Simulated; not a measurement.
# GaH3 (model cell, started as ReO3 type): following an unstable mode

Aim: this structure of GaH3 (model cell, started as ReO3 type) is to be tested for unstable modes, and one is followed downhill.

Calculated with an electronic-structure code; DFT LDA, scalar-relativistic, plane waves, PAW.

The structure was built from a prototype and need not be the compound's stable phase.

### Step 1. Set-up

The structure is cubic, space group Pm-3m (No. 221). Conventional cell: a = 3.438 Å, b = 3.438 Å, c = 3.438 Å, α = 90.00°, β = 90.00°, γ = 90.00°. Ga has 6 H at 1.72 Å nearest. Nearest to H lie 2 Ga at 1.72 Å. Farther neighbours are not listed.

### Step 2. The dispersion

The cell comes from relaxations at this level that are not shown. Stability and thermal properties need the whole zone. Linear response on a 2×2×2 q mesh gives force constants as far as a supercell of that size would.

input.yaml reads:

```yaml
crystal:
  lattice:
    - [3.4375096482, 0.0, 0.0]
    - [0.0, 3.4375096482, 0.0]
    - [0.0, 0.0, 3.4375096482]
  atoms:
    - { symbol: Ga, position: [0.0, 0.0, 0.0] }
    - { symbol: H, position: [0.5, 0.0, 0.0] }
    - { symbol: H, position: [0.0, 0.5, 0.0] }
    - { symbol: H, position: [0.0, 0.0, 0.5] }
kpoints:
  mp_grid: { grid: [10, 10, 10] }
hamiltonian:
  xc: lda
scf:
  occupations: { method: methfessel_paxton, width: 0.15 }
output:
  eigenvalues: true
phonons:
  method: dfpt
  qmesh: [2, 2, 2]
  temperatures: { t_max: 1000, t_step: 50 }
  qpath:
    path:
      - [[0.0, 0.0, 0.0], [0.0, 0.5, 0.0], [0.5, 0.5, 0.0], [0.0, 0.0, 0.0], [0.5, 0.5, 0.5], [0.0, 0.5, 0.0]]
      - [[0.5, 0.5, 0.5], [0.5, 0.5, 0.0]]
    npoints: 10
```

Launch:

```sh
$ dft run input.yaml --threads 4 --pin off --max-ram 7168MiB --backend cpu --events-out ev --progress --plain --runs-dir out
```

Numbers of over 12 decimals in the logs are rounded to 6 here.

The log of the run:

```text
Engine: dft, aarch64-unknown-linux-gnu
Pseudopotentials: kind: paw
Pseudopotential: Ga, paw, valence charge 13, recommended cutoff 420 eV (normal), Ga.paw
Pseudopotential: H, paw, valence charge 1, recommended cutoff 420 eV (normal), H.paw
Functional definition: SPW92
  exchange = slater_x
  correlation = pw_c
Crystal: 4 atoms, lattice volume = 40.619 Å³
Basis set: ecut = 420 eV, 751 PW (Γ), exchange–correlation on 48×48×48 points (8 copies of the dense FFT grid, shifted against one another)
Bands: 12, of which v1, the nominal top of the filled ones, is band 8 counted from 1 (7 counted from 0)
Symmetry: 48 space group operations
k-points: 56 of 1000
Non-local potential: Ga, projectors of the file, l = 0: 2, l = 1: 2, l = 2: 3, l = 3: 1
Non-local potential: H, projectors of the file, l = 0: 2, l = 1: 1
PAW form: soft (Blöchl's): semilocal exchange-correlation on the pseudo side does not see the compensation charge
PAW frozen core: Ga, regenerated for the run's functional, and the local potential with it (the file was generated under x = pbe(κ = 0.804, μ = 0.219515), c = pbe(β = 0.066725))
PAW one-centre angular grid: Ga, 590 points (default); XC on 64 Gauss nodes
PAW one-centre angular grid: H, 110 points (default); XC on 64 Gauss nodes
Initial density: superposition of atomic densities (neutral atoms: chi_scale 0, normalization atom), corrected by the library's trained network
Initial wavefunctions: pseudopotential atomic-orbital guess
Functional: x = slater, c = lda
SCF iter   1: F=—  HF=-3752.891585 eV  |F-HF|=—  |Δ(HF+E_count)|=         —  Δρ=1.66e-2  dr2=6.55e-2  ethr=1.77e-3  ⟨swp⟩=4.9  Hψ=3632  notcnv=0
preconditioner: auto → none  [metal: Δε(μ)=0.081 eV  Ē_g=17.168 eV  σ=0.150 eV  W_gap=0.42  n_scr=6 (ndim 8)  ℏωp=23.3 eV  f_vac=0.140  D(μ)=0.41/eV (n_scr^D=0)  sad-step TF]
SCF iter   2: F=—  HF=-3752.874496 eV  |F-HF|=—  |Δ(HF+E_count)|=   1.71e-2  S|Δr|=    0.00e0  Δρ=8.67e-3  dr2=1.99e-2  ethr=4.09e-4  ⟨swp⟩=1.0  Hψ=1120  notcnv=0
SCF iter   3: F=—  HF=-3752.868895 eV  |F-HF|=—  |Δ(HF+E_count)|=   5.60e-3  S|Δr|=    0.00e0  Δρ=8.76e-4  dr2=2.46e-4  ethr=1.24e-4  ⟨swp⟩=2.0  Hψ=835  notcnv=0
SCF iter   4: F=—  HF=-3752.868797 eV  |F-HF|=—  |Δ(HF+E_count)|=   9.79e-5  S|Δr|=    0.00e0  Δρ=5.41e-4  dr2=6.09e-5  ethr=1.54e-6  ⟨swp⟩=2.0  Hψ=1118  notcnv=0
SCF iter   5: F=—  HF=-3752.868782 eV  |F-HF|=—  |Δ(HF+E_count)|=   1.45e-5  S|Δr|=    0.00e0  Δρ=1.47e-4  dr2=5.24e-6  ethr=3.81e-7  ⟨swp⟩=2.0  Hψ=960  notcnv=0
SCF iter   6: F=—  HF=-3752.868774 eV  |F-HF|=—  |Δ(HF+E_count)|=   7.74e-6  S|Δr|=    0.00e0  Δρ=2.58e-5  dr2=2.40e-7  ethr=3.28e-8  ⟨swp⟩=2.0  Hψ=977  notcnv=0
SCF iter   7: F=—  HF=-3752.868781 eV  |F-HF|=—  |Δ(HF+E_count)|=   6.79e-6  S|Δr|=    0.00e0  Δρ=3.45e-6  dr2=3.01e-9  ethr=1.50e-9  ⟨swp⟩=2.0  Hψ=1117  notcnv=0
SCF iter   8: F=—  HF=-3752.868781 eV  |F-HF|=—  |Δ(HF+E_count)|=   1.11e-9  S|Δr|=    0.00e0  Δρ=2.13e-7  dr2=1.11e-11  ethr=1.88e-11  ⟨swp⟩=2.1  Hψ=1097  notcnv=0
SCF iter   9: F=-3752.868781 eV  HF=-3752.868781 eV  |F-HF|=1.36e-12  |Δ(HF+E_count)|=  4.55e-12  S|Δr|=    0.00e0  Δρ=1.36e-8  dr2=3.90e-14  ethr=1.00e-12  ⟨swp⟩=5.1  Hψ=2566  notcnv=0
SCF 1 converged in 9 iterations: F = -3752.868781 eV  dr2 = 3.90e-14
  greatest PAW one-centre occupation: 0.995 electrons in one spin orbital (limit 2), on the Ga atom at site 0 (counted from 0), in its partial waves of l = 2
Initial density: read from a saved state, or passed on in memory by an earlier SCF of this step, an earlier step, the calling program or the single point that the run made first
iter 1 solved again at ethr=3.09e-7 eV; its pass at ethr=3.10e-3 eV (dr2=4.94e-5 eV) is discarded
SCF iter   1: F=—  HF=-3752.868783 eV  |F-HF|=—  |Δ(HF+E_count)|=         —  Δρ=6.83e-7  dr2=1.44e-10  ethr=3.09e-7  ⟨swp⟩=2.6  Hψ=5275  notcnv=0
eigensolver tolerance schedule: the retry pair's looser diagonalisation over-reported the residual by 341948.60 of it (diagonalisation noise at an unbounded share of the residual, at the tolerance the schedule requests for it); recorded, not acted on — ethr = c·dr2/N_el stays at c = 1.0e-1
preconditioner: auto → none  [metal: Δε(μ)=0.079 eV  Ē_g=17.121 eV  σ=0.150 eV  W_gap=0.40  n_scr=6 (ndim 8)  ℏωp=23.3 eV  f_vac=0.119  D(μ)=0.61/eV (n_scr^D=0)]
SCF iter   2: F=—  HF=-3752.868781 eV  |F-HF|=—  |Δ(HF+E_count)|=   1.47e-6  S|Δr|=    0.00e0  Δρ=6.56e-7  dr2=1.42e-10  ethr=1.00e-12  ⟨swp⟩=3.6  Hψ=1548  notcnv=0
SCF iter   3: F=—  HF=-3752.868781 eV  |F-HF|=—  |Δ(HF+E_count)|=  7.64e-11  S|Δr|=    0.00e0  Δρ=3.10e-7  dr2=3.25e-11  ethr=1.00e-12  ⟨swp⟩=2.1  Hψ=966  notcnv=0
SCF iter   4: F=—  HF=-3752.868781 eV  |F-HF|=—  |Δ(HF+E_count)|=  7.28e-12  S|Δr|=    0.00e0  Δρ=1.97e-7  dr2=1.25e-11  ethr=1.00e-12  ⟨swp⟩=1.0  Hψ=672  notcnv=0
SCF iter   5: F=-3752.868781 eV  HF=-3752.868781 eV  |F-HF|=4.55e-12  |Δ(HF+E_count)|=  4.55e-12  S|Δr|=    0.00e0  Δρ=1.01e-7  dr2=3.17e-12  ethr=1.00e-12  ⟨swp⟩=2.0  Hψ=1343  notcnv=0
SCF 2 converged in 5 iterations: F = -3752.868781 eV  dr2 = 3.17e-12
phonons: the bands overlap, so this run is a metal and interpolates without the dipole-dipole term. If the crystal is really an insulator or semiconductor, its LO-TO splitting is missing
NSCF: frozen V_eff on 56 k-points
NSCF: frozen V_eff on 216 k-points
DFPT response loops at q = (0, 0, 0) (fractional): preconditioner auto → Kerker (q_TF=auto, 2.336 Å⁻¹) (partly filled bands, converged f_vac=0.119); β = 1.00, the filter's whole step (`scf.mixing.beta` (0.50) is not read by the response loops under this deck's `scf.mixing.preconditioner`; to damp them name `kerker` or `kerker_dos`, under which they read `scf.mixing.beta`, and type it under 1.00, their step now; both keys bind the ground state too); Broyden in place of MSR1
NSCF: frozen V_eff on 432 k-points
DFPT response loops at q = (0, 0, -0.5) (fractional): mixed as the last ones told, above
NSCF: frozen V_eff on 432 k-points
DFPT response loops at q = (0, -0.5, -0.5) (fractional): mixed as the last ones told, above
NSCF: frozen V_eff on 432 k-points
DFPT response loops at q = (-0.5, -0.5, -0.5) (fractional): mixed as the last ones told, above
SCF converged after 9 iterations
Stability not checked: this state was not tested for a lower state beside it, because cold or Methfessel-Paxton smearing, or corrected tetrahedra, fill the levels in a way that the test cannot read (fill_not_monotonic; see scf.lower_state_search)
Free energy (F): -3752.868781 eV
Harris-Foulkes:  -3752.868781 eV  (|F-HF|=1.36e-12)
Internal energy: -3752.869206 eV  (E = F + TS)
E sigma→0 (E₀):  -3752.868887 eV
Entropy (-TS):   0.000425 eV (0.106 meV/atom)
Fermi energy:    2.677622 eV
--- Per-component energies (eV) ---
  E_band       = -130.667089
  E_kinetic    = 155.542334
  E_local      = -2365.166145  (includes V_loc(G=0)·N_el)
  E_nonlocal   = 431.042380
  E_hartree    = 1078.046407
  E_xc         = -94.610916
  E_vxc        = -92.313161  (∫ρ·V_xc dr)
  E_paw        = -1914.312936  (= ΣΔE_a)
  E_vpaw       = -415.861394  (= ΣTr[D̂ρ^β])
  E_aug_tail   = -0.003922  (compensation charges beyond the density's cutoff)
  E_ewald      = -1045.134887
  E_core_change = 1.728480  (= ΣΔE_core)
  E_smearing   = 0.000425  (= −TS)
  E_closure    = -0.000000  (closes the sum)
  Σ components = -3752.868781   (vs F -3752.868781, Δ=0.00e0)
--- Band table (eV; the first three rows and the last of 56) ---
  k-point 0: bands = [... 4 lower, -11.7468, -7.6830, 3.0475, 3.0475, 6.7330, 6.7330, 6.7330, 10.4778]
  k-point 1: bands = [... 4 lower, -11.7466, -7.5783, 2.2120, 3.0815, 6.8274, 6.8274, 7.2538, 11.0709]
  k-point 2: bands = [... 4 lower, -11.7461, -7.2675, 0.6359, 3.1742, 7.0944, 7.0944, 8.0274, 12.6381]
  k-point 55: bands = [... 4 lower, -11.8042, -1.4046, -1.4046, -1.4046, -0.0864, 8.4196, 8.4196, 8.4196]
--- Phonons (Γ-DFPT): 3 representative perturbations + reference (Σ response iterations 11) ---
  ASR residual: 2.723e-6 → 0.000e0 eV/Å²; symmetrization residual: 1.768e-6 eV/Å²
  ASR residual per site (eV/Å²): 2.72e-6 1.02e-6 1.02e-6 1.02e-6
  Γ frequencies (cm⁻¹): 0.00 0.00 0.00 345.44 345.44 345.44 473.17 473.17 473.17 1674.14 1674.14 1674.14
--- Phonons (arbitrary-q DFPT): 4 irreducible q on the 2×2×2 mesh ---
  q = [0.0000, 0.0000, 0.0000] (star 1, of the zone-centre solve; hermiticity 3.64e-7, symmetrization 8.51e-13): -0.00 -0.00 0.00 345.44 345.44 345.44 473.17 473.17 473.17 1674.14 1674.14 1674.14
  q = [0.0000, 0.0000, -0.5000] (star 3, 7 solved perturbations in 1332 linear systems a pass and spin channel, the states on 216 of 1000 k-point pairs; hermiticity 1.75e-7, symmetrization 6.77e-11): 61.65 61.65 222.18 414.04 414.04 503.09 601.55 601.55 645.87 1511.32 1656.59 1656.59
  q = [0.0000, -0.5000, -0.5000] (star 3, 7 solved perturbations in 1332 linear systems a pass and spin channel, the states on 216 of 1000 k-point pairs; hermiticity 1.88e-7, symmetrization 4.65e-10): -121.25 74.26 228.87 228.87 580.01 580.01 606.59 606.59 797.84 1038.25 1638.35 1741.67
  q = [-0.5000, -0.5000, -0.5000] (star 1, 3 solved perturbations in 468 linear systems a pass and spin channel, the states on 216 of 1000 k-point pairs; hermiticity 1.73e-9, symmetrization 8.65e-10): -69.40 -69.40 -69.40 246.36 246.36 246.36 762.39 762.39 762.39 1277.46 1277.46 1835.87
  sum rule: each row above includes the acoustic sum rule's correction from the zone centre's row sums; it moved no ω² by more than (0.53 cm⁻¹)²
  mesh force constants: q→R imaginary residual 3.21e-43; ASR residual 2.723e-6 → 0.000e0 eV/Å²; symmetrization residual 1.421e-14 eV/Å²
  interpolated dispersion: 62 rows × 12 modes
  density of states and harmonic sums: on the 18×18×18 q-mesh, interpolated from the force constants of a 2×2×2 supercell (no non-analytic term)
  largest difference from the sums on the solved wave vectors: F 1.22e-1 eV, S 2.14e-4 and C_V 9.20e-5 eV/K
  zero-point energy: 0.508221 eV/cell   skipped modes (ω ≤ 0): 28, of them read as no rigid motion or as one in doubt: 25 (5.658e-2 modes/cell left out, lowest -121.25 cm⁻¹)   left out of the sums: 4.76e-3 of the cell's modes: C_V's classical limit lies that fraction below 3 k_B per atom; for a crystal, a wire or a layer, F and S can be off by more, and a phonons.interpolated_qmesh denser along its periods is the remedy for the sampling
```

Elapsed: 29 s, on 4 threads of Arm Neoverse V2, shared host; peak memory 0.55 GiB; 1.8 min of CPU time.

Reading the cycles: dr2 is the Hartree energy of the density residual (eV), the measure of convergence; HF is the Harris–Foulkes estimate of the energy, which meets the free energy F at convergence.

Numbers from this step:

```yaml
volume_per_atom: 10.15 Å³
gap_on_the_k_mesh: 0 eV
sum_rule_residual_before_enforcement: 2.72e-6 eV/Å²
lowest_frequency_on_the_path: -121.2 cm⁻¹
point_group: m-3m
highest_frequency_on_the_path_or_at_a_solved_wavevector: 1836 cm⁻¹
highest_optical_mode_at_the_zone_centre_no_lo_to_term: 1674 cm⁻¹
lowest_optical_zone_centre_mode: 345.4 cm⁻¹
lowest_mode_on_the_q_mesh_acoustic_modes_at_gamma_apart: -121.2 cm⁻¹
```

Frequencies (cm⁻¹) solved at each irreducible wavevector; negative means imaginary. Frequencies by wavevector, by row:

```tsv
q in reciprocal lattice units	star	mode 1	mode 2	mode 3	mode 4	mode 10	mode 11	mode 12
0 0 0	1	0	0	0	345.4	1674	1674	1674
0 0 -0.5	3	61.6	61.6	222.2	414	1511	1657	1657
0 -0.5 -0.5	3	-121.2	74.3	228.9	228.9	1038	1638	1742
-0.5 -0.5 -0.5	1	-69.4	-69.4	-69.4	246.4	1278	1278	1836
```

Interpolated from a 2×2×2 q mesh, rough between the solved points. The phonon branches at the labelled points (cm⁻¹):

```tsv
point	branch 1	branch 2	branch 3	branch 4	branch 9	branch 10	branch 11	branch 12
Γ	0	0	0	345	473	1674	1674	1674
halfway	49	49	153	397	528	1598	1666	1666
X	62	62	222	414	646	1511	1657	1657
halfway	70	159	221	307	753	1265	1648	1727
M	-121	74	229	229	798	1038	1638	1742
halfway	62	137	167	356	676	1419	1657	1720
Γ	0	0	0	345	473	1674	1674	1674
halfway	150	150	176	361	676	1441	1441	1795
R	-69	-69	-69	246	762	1278	1278	1836
halfway	163	174	222	289	751	1270	1463	1805
X	62	62	222	414	646	1511	1657	1657
jump to R	-69	-69	-69	246	762	1278	1278	1836
halfway	-99	179	230	230	780	1164	1434	1818
M	-121	74	229	229	798	1038	1638	1742
```

Symmetry leaves 4 wavevectors to solve. The lowest mode among them, the acoustic zeros apart, lies at q = (0, -0.5, -0.5) and is imaginary, 121.2i cm⁻¹, so the energy falls along it.

### Step 3. The mode frozen in, largest atomic shift 0 Å

The mode followed lies at q = (-0.5, -0.5, -0.5) with frequency 69.4i cm⁻¹ and is 3-fold degenerate, one of the unstable modes though not the softest. At small amplitude the distorted cell has space group no. 140 by a symmetry search on the positions. The undistorted cell that holds it gives the zero of energy on the same k mesh.

System of this step: GaH3 (model cell, started as ReO3 type). Symmetry: Pm-3m, No. 221, cubic system. The conventional cell has a = 3.438 Å, b = 3.438 Å, c = 3.438 Å, α = 90.00°, β = 90.00°, γ = 90.00°. Nearest to Ga lie 6 H at 1.72 Å. H has 2 Ga at 1.72 Å nearest. Farther neighbours are not listed.

input.yaml reads:

```yaml
crystal:
  lattice:
    - [3.4375096482, 3.4375096482, 0.0]
    - [3.4375096482, 0.0, 3.4375096482]
    - [3.4375096482, 0.0, -3.4375096482]
  atoms:
    - { symbol: Ga, position: [0.0, 0.0, 0.0] }
    - { symbol: Ga, position: [0.0, 0.5, 0.5] }
    - { symbol: H, position: [0.0, 0.75, 0.75] }
    - { symbol: H, position: [0.0, 0.25, 0.25] }
    - { symbol: H, position: [0.5, 0.75, 0.75] }
    - { symbol: H, position: [0.5, 0.25, 0.25] }
    - { symbol: H, position: [0.0, 0.75, 0.25] }
    - { symbol: H, position: [0.0, 0.25, 0.75] }
kpoints:
  mp_grid: { grid: [10, 10, 10] }
hamiltonian:
  xc: lda
scf:
  occupations: { method: methfessel_paxton, width: 0.15 }
output:
  forces: true
  stress: true
  eigenvalues: true
```

The log of the run:

```text
[...]
Crystal: 8 atoms, lattice volume = 81.238 Å³
Basis set: ecut = 420 eV, 1591 PW (Γ)
Bands: 24, of which v1, the nominal top of the filled ones, is band 16 counted from 1 (15 counted from 0)
Symmetry: 96 space group operations
[...]
k-points: 47 of 1000
[...]
k-point 0: bands = [... 12 lower, -1.4038, -1.4038, -0.0921, 3.0497, 3.0497, 6.7302, 6.7302, 6.7302, ... 4 higher]
  k-point 1: bands = [... 12 lower, -1.3499, -1.3499, 0.5586, 2.7220, 2.7220, 6.4441, 7.1834, 7.1834, ... 4 higher]
  k-point 2: bands = [... 12 lower, -1.1887, -1.1887, 1.5520, 2.0247, 2.0247, 5.8316, 8.2049, 8.2516, ... 4 higher]
  k-point 46: bands = [... 12 lower, -2.5411, -2.3134, 0.0486, 1.5510, 7.5856, 7.9197, 8.1228, 8.3627, ... 4 higher]
[key lines of the parts left out:]
SCF converged after 7 iterations
Free energy (F): -7505.760883 eV
Fermi energy:    2.785667 eV
P = ⅓ Tr σ = -0.1224 GPa (-1.224 kbar)
```

It took 1.3 s on 4 threads; peak memory 0.38 GiB; 4.5 s of CPU time.

This step gave:

- pressure: -0.1224 GPa
- energy from the undistorted cell: 0 meV/atom

The run ends at a pressure of -0.12 GPa.

### Step 4. The mode frozen in, largest atomic shift 0.14 Å

The atoms are moved along the unstable eigenvector, the largest shift by 0.14 Å, with the cell fixed.

Changes to input.yaml since step 3:

```diff
@@ -10,6 +10,6 @@
     - { symbol: H, position: [0.0, 0.25, 0.25] }
-    - { symbol: H, position: [0.5, 0.75, 0.75] }
-    - { symbol: H, position: [0.5, 0.25, 0.25] }
-    - { symbol: H, position: [0.0, 0.75, 0.25] }
-    - { symbol: H, position: [0.0, 0.25, 0.75] }
+    - { symbol: H, position: [0.5, 0.7703635792, 0.7296364208] }
+    - { symbol: H, position: [0.5, 0.2296364208, 0.2703635792] }
+    - { symbol: H, position: [0.0407271584, 0.7296364208, 0.2296364208] }
+    - { symbol: H, position: [-0.0407271584, 0.2703635792, 0.7703635792] }
 kpoints:
@@ -24 +24,5 @@
   eigenvalues: true
+  write_density: true
+  write_potential: true
+  elf: true
+  volumetric_format: npy
```

The log of the run:

```text
[...]
Crystal: 8 atoms, lattice volume = 81.238 Å³
Basis set: ecut = 420 eV, 1591 PW (Γ)
Bands: 24, of which v1, the nominal top of the filled ones, is band 16 counted from 1 (15 counted from 0)
Symmetry: 16 space group operations
[...]
k-points: 102 of 1000
[...]
k-point 0: bands = [... 12 lower, -1.3568, -1.3568, -0.0818, 2.9931, 3.0300, 6.7149, 6.7149, 6.7323, ... 4 higher]
  k-point 1: bands = [... 12 lower, -1.3398, -1.3041, 0.5703, 2.6820, 2.7049, 6.4337, 7.1202, 7.1775, ... 4 higher]
  k-point 2: bands = [... 12 lower, -1.1811, -1.1458, 1.5580, 2.0110, 2.0116, 5.8201, 7.9721, 8.2406, ... 4 higher]
  k-point 101: bands = [... 12 lower, -2.7782, -1.9819, -1.9819, 3.2863, 6.7137, 7.9602, 7.9602, 8.4939, ... 4 higher]
[key lines of the parts left out:]
SCF converged after 7 iterations
Free energy (F): -7505.761502 eV
Fermi energy:    2.756532 eV
P = ⅓ Tr σ = -0.4683 GPa (-4.683 kbar)
```

Elapsed: 3.3 s, on 4 threads; peak memory 0.46 GiB.

Numbers from this step:

```yaml
pressure: -0.4683 GPa
energy_from_the_undistorted_cell: -0.086 meV/atom
```

The energy, extrapolated to zero smearing, is -0.09 meV/atom against the undistorted cell.

The run ends at a pressure of -0.47 GPa.

### Step 5. Energy along the mode, all amplitudes (two of the runs are shown above)

An imaginary frequency means negative curvature, so the energy should fall and then rise again as anharmonic terms take over.

This step gave:

- depth at the lowest point sampled: 0.086 meV/atom
- largest atomic shift at that point: 0.14 Å

The energy from the parent by largest atomic shift:

```tsv
largest atomic shift (Å)	energy from the parent (meV/atom)
0.000	0
0.040	-0.013
0.080	-0.044
0.140	-0.086
0.220	0.069
0.320	1.16
0.450	5.25
```

Displacement at unit largest shift by atom:

```tsv
atom	x (Å)	y (Å)	z (Å)	size
Ga1	0.00	0.00	0.00	0.00
Ga2	0.00	0.00	0.00	0.00
H3	0.00	0.00	0.00	0.00
H4	0.00	0.00	0.00	0.00
H5	0.00	0.00	1.00	1.00
H6	0.00	0.00	-1.00	1.00
H7	0.00	1.00	0.00	1.00
H8	0.00	-1.00	0.00	1.00
```

The lowest of the steps tried is at 0.14 Å, 0.086 meV/atom below the parent; the bottom of the well need not coincide with a step.

[end of part 1 of 2]

[Logs are printed without paths, hosts, clocks, repeated set-up lines and the standing remarks that a program may print on its own settings, such as how far it seeks lower states.]

[Hosts, paths, dates, database ids (printed as entryN), source tags and the programs' standing remarks are cut or masked in the printed files.]
